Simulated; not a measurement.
# Ga2O3 (C2/m): the gap under strain at three levels, part 2 of 5

Does the cheap functional get the change of gap under strain right for Ga2O3 (C2/m)?

A semilocal functional, HSE06 and G0W0, plane waves, PAW. Known limits of the many-body steps: not at the basis limit; no spin-orbit coupling; coarse k mesh.

So far. Step 3 (Unstrained: PBE): The gap is indirect, with the least direct gap 0.03 eV higher. The pressure of 8 GPa says that this functional would expand the cell; it is kept. Step 4 (Unstrained: G0W0): The gap on the mesh goes from 2.40 eV to 4.13 eV, a correction of +1.73 eV. Between the two edge states, bare exchange in place of the xc potential would open the gap by 10.30 eV, and correlation takes back 8.57 eV.

## 5. Unstrained: HSE06

HSE06 mixes in a quarter of exact exchange at short range. Exchange couples all pairs of k points, which makes a full band path dear, so levels are read on the mesh and at chosen points.

This step: DFT, HSE06, plane waves, PAW; PAW set soft_1.

input.yaml reads:

```yaml
crystal:
  lattice:
    - [6.107, -1.51855, 0.0]
    - [6.107, 1.51855, 0.0]
    - [-1.3859888959, 0.0, 5.630008738]
  atoms:
    - { symbol: Ga, position: [0.0914593687, 0.0914593687, 0.7957154615] }
    - { symbol: Ga, position: [0.9085406313, 0.9085406313, 0.2042845385] }
    - { symbol: Ga, position: [0.6592105673, 0.6592105673, 0.3132768836] }
    - { symbol: Ga, position: [0.3407894327, 0.3407894327, 0.6867231164] }
    - { symbol: O, position: [0.1689754798, 0.1689754798, 0.1089298327] }
    - { symbol: O, position: [0.8310245202, 0.8310245202, 0.8910701673] }
    - { symbol: O, position: [0.1722091171, 0.1722091171, 0.5602164702] }
    - { symbol: O, position: [0.8277908829, 0.8277908829, 0.4397835298] }
    - { symbol: O, position: [0.4964109738, 0.4964109738, 0.2536325964] }
    - { symbol: O, position: [0.5035890262, 0.5035890262, 0.7463674036] }
kpoints:
  mp_grid: { grid: [4, 4, 2] }
  band_path:
    path:
      - [0.0, 0.0, 0.0]
      - [-0.2663944, 0.2663944, 0.0]
      - [-0.7336056, -0.2663944, 0.0]
      - [-0.5, -0.5, 0.0]
      - [-0.5, -0.5, 0.5]
      - [-0.74186107, -0.25813893, 0.5]
      - [-0.25813893, 0.25813893, 0.5]
      - [0.0, 0.0, 0.5]
      - [-0.548372214, -0.451627786, 0.5]
    npoints: 1
hamiltonian:
  xc: hse06
  pseudopotentials: { kind: paw, paw: { folder: soft_1 } }
scf:
  occupations: { method: fixed }
  n_extra_bands: 7
output:
  eigenvalues: true
```

Launch:

```
$ dft run input.yaml --threads 2 --pin off --max-ram 73728MiB --backend cuda --events-out ev --progress --plain --runs-dir out --devices 1 --max-vram 13GiB
```

Numbers of over 12 decimals in the logs are rounded to 6 here.

The program printed:

```text
[...]
GPUs: using 1 of 1 available (devices: 1).
[...]
davidson cushion auto → on  (no smearing: the cushion is to keep the highest requested band from converging to the state above it; pin scf.eigensolver.cushion to override)
[...]
GPU FFT provider: cuFFT
GPU libraries: cuBLAS 13.8.2, cuFFT 12.4.0, cuSOLVER 12.3.4
Crystal: 10 atoms, lattice volume = 104.423 Å³
Basis set: ecut = 420 eV, 2037 PW (Γ), FFT grids on a1−a2, a2, a3
Bands: 51, of which v1, the nominal top of the filled ones, is band 44 counted from 1 (43 counted from 0)
Symmetry: 4 space group operations
[...]
k-points: 14 of 32
[...]
GPU buffer pool allocated for 43200 grid points (all kernels)
[...]
SCF iter   1: F=—  HF=-18542.355027 eV  |F-HF|=—  |Δ(HF+E_count)|=         —  Δρ=1.25e-1  dr2=7.81e0  ethr=1.00e-1  ⟨swp⟩=4.0  Hψ=2137  notcnv=0
[...]
hybrid SCF converged: 2 outer / 9 inner (+7 warm-up), last move |dexx| = 5.66e-6 eV, tail = 3.88e-7 eV
Stability not checked: this state was not tested for a lower state beside it, because the functional holds exact exchange (a hybrid, or Hartree-Fock), whose exchange loop this test does not read (fock_operator; see scf.lower_state_search)
Free energy (F): -18541.393760 eV
Frozen-core exchange: fock
[...]
Internal energy: -18541.393760 eV  (E = F + TS)
E sigma→0 (E₀):  -18541.393760 eV
Fermi energy:    6.886272 eV
[...]
--- Band table (eV; the first three rows and the last of 14) ---
  k-point 0: bands = [... 40 lower, 6.3001, 6.4148, 6.6589, 6.8809, 11.1049, 14.5903, 15.5480, 15.7448, ... 3 higher]
  k-point 1: bands = [... 40 lower, 6.1394, 6.3317, 6.5366, 6.5942, 13.5674, 13.6591, 15.7622, 16.1756, ... 3 higher]
  k-point 2: bands = [... 40 lower, 5.8760, 6.1039, 6.3582, 6.8243, 13.5338, 15.2182, 15.9982, 17.0536, ... 3 higher]
  k-point 13: bands = [... 40 lower, 6.2759, 6.3604, 6.4220, 6.8863, 14.0220, 14.1249, 15.1967, 15.4631, ... 3 higher]
```

Wall time 32 s (1 × NVIDIA H100 80GB HBM3 (shared by 6 runs) with 2 threads of AMD EPYC 7R13 (Zen 3), shared host); peak memory 1.5 GiB; 41 s of CPU time.

This step gave:

| Quantity | Value |
| --- | --- |
| gap | 4.189 eV |
| valence top at | k = (-0.548, -0.452, 0.500) |
| conduction bottom at | Γ |
| least direct gap | 4.224 eV |
| exact-exchange fraction | 0.25 |

The gap stands +1.80 eV against PBE.

## 6. Hydrostatic +3.0 %: relaxing the ions

This step: DFT, PBE, plane waves, PAW; PAW set soft_1.

The cell differs from the one that the last finished run ended in (a 6.293 → 6.482 Å, b 6.293 → 6.482 Å, c 5.798 → 5.972 Å).

input.yaml reads:

```yaml
crystal:
  lattice:
    - [6.29021, -1.5641065, 0.0]
    - [6.29021, 1.5641065, 0.0]
    - [-1.4275685628, 0.0, 5.7989090001]
  atoms:
    - { symbol: Ga, position: [0.0914593687, 0.0914593687, 0.7957154615] }
    - { symbol: Ga, position: [0.9085406313, 0.9085406313, 0.2042845385] }
    - { symbol: Ga, position: [0.6592105673, 0.6592105673, 0.3132768836] }
    - { symbol: Ga, position: [0.3407894327, 0.3407894327, 0.6867231164] }
    - { symbol: O, position: [0.1689754798, 0.1689754798, 0.1089298327] }
    - { symbol: O, position: [0.8310245202, 0.8310245202, 0.8910701673] }
    - { symbol: O, position: [0.1722091171, 0.1722091171, 0.5602164702] }
    - { symbol: O, position: [0.8277908829, 0.8277908829, 0.4397835298] }
    - { symbol: O, position: [0.4964109738, 0.4964109738, 0.2536325964] }
    - { symbol: O, position: [0.5035890262, 0.5035890262, 0.7463674036] }
kpoints:
  mp_grid: { grid: [6, 6, 4] }
hamiltonian:
  xc: pbe
  pseudopotentials: { kind: paw, paw: { folder: soft_1 } }
scf:
  occupations: { method: fermi_dirac, width: 0.02 }
relax:
  f_tol: 0.01
```

The program printed:

```text
[...]
GPUs: using 1 of 1 available (devices: 1).
[...]
GPU FFT provider: cuFFT
GPU libraries: cuBLAS 13.8.2, cuFFT 12.4.0, cuSOLVER 12.3.4
Crystal: 10 atoms, lattice volume = 114.106 Å³
Basis set: ecut = 420 eV, 2231 PW (Γ), FFT grids on a1−a2, a2, a3, exchange–correlation on 48×90×80 points (8 copies of the dense FFT grid, shifted against one another)
[...]
- { symbol: Ga, position: [0.910343, 0.910343, 0.204849] }
    - { symbol: Ga, position: [0.657801, 0.657801, 0.314569] }
    - { symbol: Ga, position: [0.342199, 0.342199, 0.685431] }
    - { symbol: O, position: [0.159747, 0.159747, 0.110459] }
    - { symbol: O, position: [0.840253, 0.840253, 0.889541] }
    - { symbol: O, position: [0.174519, 0.174519, 0.567076] }
    - { symbol: O, position: [0.825481, 0.825481, 0.432924] }
    - { symbol: O, position: [0.494845, 0.494845, 0.257802] }
    - { symbol: O, position: [0.505155, 0.505155, 0.742198] }
[key lines of the parts left out:]
SCF converged after 6 iterations
Free energy (F): -18540.082570 eV
Fermi energy:    7.865472 eV
```

It took 18 s on 1 × NVIDIA H100 80GB HBM3 (shared by 6 runs) with 2 threads; peak memory 1 GiB.

Relaxation path:

| step | energy less that of the first step (eV) | largest force component (eV/Å) |
| --- | --- | --- |
| 1 | 0.0000 | 0.4244 |
| 2 | -0.0483 | 0.2072 |
| 3 | -0.0610 | 0.0938 |
| 4 | -0.0623 | 0.0616 |
| 5 | -0.0630 | 0.0147 |
| 6 | -0.0631 | 0.0021 |

Forces are held to the 4 operations that the run works with; a distortion that breaks them can't arise in this run.

The atoms that moved most (Å):

| atom | dx | dy | dz | length |
| --- | --- | --- | --- | --- |
| O6 | 0.118 | 0.000 | -0.009 | 0.119 |
| O5 | -0.118 | 0.000 | 0.009 | 0.119 |
| O8 | -0.019 | 0.000 | -0.040 | 0.044 |
| O7 | 0.019 | 0.000 | 0.040 | 0.044 |
| O9 | -0.026 | 0.000 | 0.024 | 0.035 |
| O10 | 0.026 | 0.000 | -0.024 | 0.035 |
| Ga1 | -0.022 | 0.000 | -0.003 | 0.022 |
| Ga2 | 0.022 | 0.000 | 0.003 | 0.022 |

## 7. Hydrostatic +3.0 %: PBE

input.yaml reads:

```yaml
crystal:
  lattice:
    - [6.29021, -1.5641065, 0.0]
    - [6.29021, 1.5641065, 0.0]
    - [-1.4275685628, 0.0, 5.7989090001]
  atoms:
    - { symbol: Ga, position: [0.0896569586, 0.0896569586, 0.7951512165] }
    - { symbol: Ga, position: [0.9103430414, 0.9103430414, 0.2048487835] }
    - { symbol: Ga, position: [0.6578009817, 0.6578009817, 0.3145686163] }
    - { symbol: Ga, position: [0.3421990183, 0.3421990183, 0.6854313837] }
    - { symbol: O, position: [0.1597469846, 0.1597469846, 0.1104589262] }
    - { symbol: O, position: [0.8402530154, 0.8402530154, 0.8895410738] }
    - { symbol: O, position: [0.1745185352, 0.1745185352, 0.5670763865] }
    - { symbol: O, position: [0.8254814648, 0.8254814648, 0.4329236135] }
    - { symbol: O, position: [0.4948447229, 0.4948447229, 0.2578016994] }
    - { symbol: O, position: [0.5051552771, 0.5051552771, 0.7421983006] }
kpoints:
  mp_grid: { grid: [8, 8, 4] }
  band_path:
    path:
      - [0.0, 0.0, 0.0]
      - [-0.2663944, 0.2663944, 0.0]
      - [-0.7336056, -0.2663944, 0.0]
      - [-0.5, -0.5, 0.0]
      - [-0.5, -0.5, 0.5]
      - [-0.74186107, -0.25813893, 0.5]
      - [-0.25813893, 0.25813893, 0.5]
      - [0.0, 0.0, 0.5]
      - [-0.548372214, -0.451627786, 0.5]
    npoints: 1
hamiltonian:
  xc: pbe
  pseudopotentials: { kind: paw, paw: { folder: soft_1 } }
scf:
  occupations: { method: fermi_dirac, width: 0.02 }
  n_extra_bands: 7
output:
  eigenvalues: true
  forces: true
  stress: true
```

The program printed:

```text
[...]
GPUs: using 1 of 1 available (devices: 1).
[...]
GPU FFT provider: cuFFT
GPU libraries: cuBLAS 13.8.2, cuFFT 12.4.0, cuSOLVER 12.3.4
Crystal: 10 atoms, lattice volume = 114.106 Å³
Basis set: ecut = 420 eV, 2231 PW (Γ), FFT grids on a1−a2, a2, a3, exchange–correlation on 48×90×80 points (8 copies of the dense FFT grid, shifted against one another)
[...]
k-point 0: bands = [... 40 lower, 6.3735, 6.5740, 6.7108, 6.9632, 8.7076, 12.1344, 12.9360, 13.2766, ... 3 higher]
  k-point 1: bands = [... 40 lower, 6.3729, 6.3878, 6.6156, 6.7356, 9.6767, 12.2649, 12.6794, 13.4022, ... 3 higher]
  k-point 2: bands = [... 40 lower, 6.3973, 6.4286, 6.4902, 6.7065, 11.0450, 11.2736, 12.9329, 13.5357, ... 3 higher]
  k-point 77: bands = [... 40 lower, 6.3285, 6.4027, 6.4201, 6.9847, 11.4153, 11.7454, 12.4966, 12.7682, ... 3 higher]
[key lines of the parts left out:]
SCF converged after 10 iterations
Free energy (F): -18540.083258 eV
Fermi energy:    7.872383 eV
P = ⅓ Tr σ = -5.8171 GPa (-58.171 kbar)
```

Run time: 19 s. Hardware: 1 × NVIDIA H100 80GB HBM3 (shared by 6 runs) with 2 threads; peak memory 1 GiB; 33 s of CPU time.

This step gave:

```
pressure             : -5.817 GPa
gap                  : 1.713 eV
valence top at       : k = (-0.548, -0.452, 0.500)
conduction bottom at : Γ
least direct gap     : 1.744 eV
```

The gap is indirect, with the least direct gap 0.03 eV higher. The pressure of -6 GPa says that this functional would shrink the cell; it is kept.

## 8. Hydrostatic +3.0 %: G0W0

This step: G0W0 on PBE, plane waves, PAW; PAW set soft_1.

input.yaml, the sections that differ from step 7:

```yaml
kpoints:
  mp_grid: { grid: [4, 4, 2] }
scf:
  occupations: { method: fixed }
gw:
  n_empty_bands: 392
  ecut_chi: 140
  qp_bands: [v3, c3]
  qp_kpoints: band_edges
  screening: { model: contour_deformation }
# crystal, hamiltonian: as in step 7
# output: removed
```

The program printed:

```text
GPUs: using 1 of 1 available (devices: 1).
[...]
GPU FFT provider: cuFFT
GPU libraries: cuBLAS 13.8.2, cuFFT 12.4.0, cuSOLVER 12.3.4
Crystal: 10 atoms, lattice volume = 114.106 Å³
Basis set: ecut = 420 eV, 2231 PW (Γ)
Bands: 54, of which v1, the nominal top of the filled ones, is band 44 counted from 1 (43 counted from 0)
Symmetry: 4 space group operations
[...]
k-points: 14 of 32
[...]
1    43      6.4958   -26.0397     5.0541   -20.1028  0.7381     5.5915     5.6130  root
[...]
13    44      6.9916   -26.8722     5.0747   -20.9962  0.7385     6.1742     6.1903  root
    13    45     11.4197   -13.4183    -3.8103   -18.2257  0.7916    12.4384    12.4168  root
    13    46     11.7489   -12.4468    -3.9520   -17.3861  0.7889    12.7592    12.7362  root
    13    47     12.5003   -12.6317    -4.2719   -17.9530  0.7829    13.5786    13.5497  root
[key lines of the parts left out:]
SCF converged after 11 iterations
Free energy (F): -18540.039639 eV
Fermi energy:    6.991622 eV
```

The job ended after 38 s (1 × NVIDIA H100 80GB HBM3 (shared by 6 runs) with 2 threads; peak memory 1.8 GiB; 60 s of CPU time).

Numbers from this step:

| Property | Result |
| --- | --- |
| bands summed | 436 |
| RPA ε∞ on this mesh (eigenvalues) | 4.424, 4.593, 5.132 |
| plane waves in the screening matrix | 431 |
| G0W0 gap on the mesh | 3.234 eV |
| k of the valence top | -0.5, -0.5, -0.5 |
| k of the conduction bottom | 0, 0, 0 |
| starting gap on the mesh | 1.719 eV |
| least direct G0W0 gap on the computed points | 3.266 eV |

The gap on the mesh goes from 1.72 eV to 3.23 eV, a correction of +1.51 eV. Between the two edge states, bare exchange in place of the xc potential would open the gap by 10.03 eV, and correlation takes back 8.51 eV.

## 9. Hydrostatic +3.0 %: HSE06

This step: DFT, HSE06, plane waves, PAW; PAW set soft_1.

Changes to input.yaml since step 8:

```diff
@@ -18,4 +18,16 @@
   mp_grid: { grid: [4, 4, 2] }
+  band_path:
+    path:
+      - [0.0, 0.0, 0.0]
+      - [-0.2663944, 0.2663944, 0.0]
+      - [-0.7336056, -0.2663944, 0.0]
+      - [-0.5, -0.5, 0.0]
+      - [-0.5, -0.5, 0.5]
+      - [-0.74186107, -0.25813893, 0.5]
+      - [-0.25813893, 0.25813893, 0.5]
+      - [0.0, 0.0, 0.5]
+      - [-0.548372214, -0.451627786, 0.5]
+    npoints: 1
 hamiltonian:
-  xc: pbe
+  xc: hse06
   pseudopotentials: { kind: paw, paw: { folder: soft_1 } }
@@ -23,7 +35,4 @@
   occupations: { method: fixed }
-gw:
-  n_empty_bands: 392
-  ecut_chi: 140
-  qp_bands: [v3, c3]
-  qp_kpoints: band_edges
-  screening: { model: contour_deformation }
+  n_extra_bands: 7
+output:
+  eigenvalues: true
```

The program printed:

```text
[...]
GPUs: using 1 of 1 available (devices: 1).
[...]
GPU FFT provider: cuFFT
GPU libraries: cuBLAS 13.8.2, cuFFT 12.4.0, cuSOLVER 12.3.4
Crystal: 10 atoms, lattice volume = 114.106 Å³
Basis set: ecut = 420 eV, 2231 PW (Γ), FFT grids on a1−a2, a2, a3
Bands: 51, of which v1, the nominal top of the filled ones, is band 44 counted from 1 (43 counted from 0)
Symmetry: 4 space group operations
[...]
k-points: 14 of 32
[...]
Fermi energy:    5.704041 eV
[...]
--- Band table (eV; the first three rows and the last of 14) ---
  k-point 0: bands = [... 40 lower, 5.1914, 5.3097, 5.4833, 5.6928, 9.1877, 12.8248, 13.7128, 13.8964, ... 3 higher]
  k-point 1: bands = [... 40 lower, 5.1860, 5.2232, 5.2828, 5.4252, 11.5902, 11.8316, 13.6991, 14.3388, ... 3 higher]
  k-point 2: bands = [... 40 lower, 4.7693, 5.0685, 5.2319, 5.6392, 11.5922, 13.4594, 13.8954, 15.1162, ... 3 higher]
  k-point 13: bands = [... 40 lower, 5.1564, 5.1595, 5.2069, 5.7040, 12.0189, 12.3531, 13.1897, 13.4977, ... 3 higher]
[key lines of the parts left out:]
Free energy (F): -18541.040051 eV
```

Run time: 32 s. Hardware: 1 × NVIDIA H100 80GB HBM3 (shared by 6 runs) with 2 threads; peak memory 1.6 GiB; 44 s of CPU time.

Numbers from this step:

```yaml
gap: 3.473 eV
valence_top_at: k = (-0.548, -0.452, 0.500)
conduction_bottom_at: Γ
least_direct_gap: 3.495 eV
```

The gap stands +1.76 eV against PBE.

## 10. Hydrostatic +1.0 %: relaxing the ions

This step: DFT, PBE, plane waves, PAW; PAW set soft_1.

The cell differs from the one that the last finished run ended in (a 6.482 → 6.356 Å, b 6.482 → 6.356 Å, c 5.972 → 5.856 Å).

input.yaml reads:

```yaml
crystal:
  lattice:
    - [6.16807, -1.5337355, 0.0]
    - [6.16807, 1.5337355, 0.0]
    - [-1.3998487849, 0.0, 5.6863088254]
  atoms:
    - { symbol: Ga, position: [0.0914593687, 0.0914593687, 0.7957154615] }
    - { symbol: Ga, position: [0.9085406313, 0.9085406313, 0.2042845385] }
    - { symbol: Ga, position: [0.6592105673, 0.6592105673, 0.3132768836] }
    - { symbol: Ga, position: [0.3407894327, 0.3407894327, 0.6867231164] }
    - { symbol: O, position: [0.1689754798, 0.1689754798, 0.1089298327] }
    - { symbol: O, position: [0.8310245202, 0.8310245202, 0.8910701673] }
    - { symbol: O, position: [0.1722091171, 0.1722091171, 0.5602164702] }
    - { symbol: O, position: [0.8277908829, 0.8277908829, 0.4397835298] }
    - { symbol: O, position: [0.4964109738, 0.4964109738, 0.2536325964] }
    - { symbol: O, position: [0.5035890262, 0.5035890262, 0.7463674036] }
kpoints:
  mp_grid: { grid: [6, 6, 4] }
hamiltonian:
  xc: pbe
  pseudopotentials: { kind: paw, paw: { folder: soft_1 } }
scf:
  occupations: { method: fermi_dirac, width: 0.02 }
relax:
  f_tol: 0.01
```

The program printed:

```text
[...]
GPUs: using 1 of 1 available (devices: 1).
[...]
GPU FFT provider: cuFFT
GPU libraries: cuBLAS 13.8.2, cuFFT 12.4.0, cuSOLVER 12.3.4
Crystal: 10 atoms, lattice volume = 107.587 Å³
Basis set: ecut = 420 eV, 2089 PW (Γ), FFT grids on a1−a2, a2, a3, exchange–correlation on 48×90×80 points (8 copies of the dense FFT grid, shifted against one another)
[...]
- { symbol: Ga, position: [0.909214, 0.909214, 0.204711] }
    - { symbol: Ga, position: [0.658736, 0.658736, 0.313858] }
    - { symbol: Ga, position: [0.341264, 0.341264, 0.686142] }
    - { symbol: O, position: [0.165676, 0.165676, 0.109263] }
    - { symbol: O, position: [0.834324, 0.834324, 0.890737] }
    - { symbol: O, position: [0.173050, 0.173050, 0.562544] }
    - { symbol: O, position: [0.826950, 0.826950, 0.437456] }
    - { symbol: O, position: [0.495983, 0.495983, 0.255454] }
    - { symbol: O, position: [0.504017, 0.504017, 0.744546] }
[key lines of the parts left out:]
SCF converged after 5 iterations
Free energy (F): -18540.148131 eV
Fermi energy:    8.874425 eV
```

It took 4.8 s on 1 × NVIDIA H100 80GB HBM3 (shared by 6 runs) with 2 threads; peak memory 1 GiB; 5.4 s of CPU time.

The steps of the relaxation:

| step | energy less that of the first step (eV) | largest force component (eV/Å) |
| --- | --- | --- |
| 1 | 0.0000 | 0.1589 |
| 2 | -0.0060 | 0.0737 |
| 3 | -0.0078 | 0.0337 |
| 4 | -0.0079 | 0.0184 |
| 5 | -0.0080 | 0.0055 |

The run keeps the 4 symmetry operations that it works with, so distortions that break them were not tested.

The atoms that moved most (Å):

| atom | dx | dy | dz | length |
| --- | --- | --- | --- | --- |
| O6 | 0.041 | 0.000 | -0.002 | 0.041 |
| O5 | -0.041 | 0.000 | 0.002 | 0.041 |
| O8 | -0.007 | 0.000 | -0.013 | 0.015 |
| O7 | 0.007 | 0.000 | 0.013 | 0.015 |
| O9 | -0.008 | 0.000 | 0.010 | 0.013 |
| O10 | 0.008 | 0.000 | -0.010 | 0.013 |
| Ga1 | -0.008 | 0.000 | -0.002 | 0.008 |
| Ga2 | 0.008 | 0.000 | 0.002 | 0.008 |

[end of part 2 of 5]

[Paths, hosts, dates, memory and timing lines, banners, echoed tables and standing remarks are left out of the program output.]

[Logs are printed without paths, hosts, clocks, repeated set-up lines and the standing remarks that a program may print on its own settings, such as how far it seeks lower states.]

[Runs of the session that timed out or met a known fault of the program may be left out.]

[Cells called generated may have been cut or substituted from an entry of the Crystallography Open Database or the Materials Project.]

[Hosts, paths, dates, database ids (printed as entryN), source tags and the programs' standing remarks are cut or masked in the printed files.]
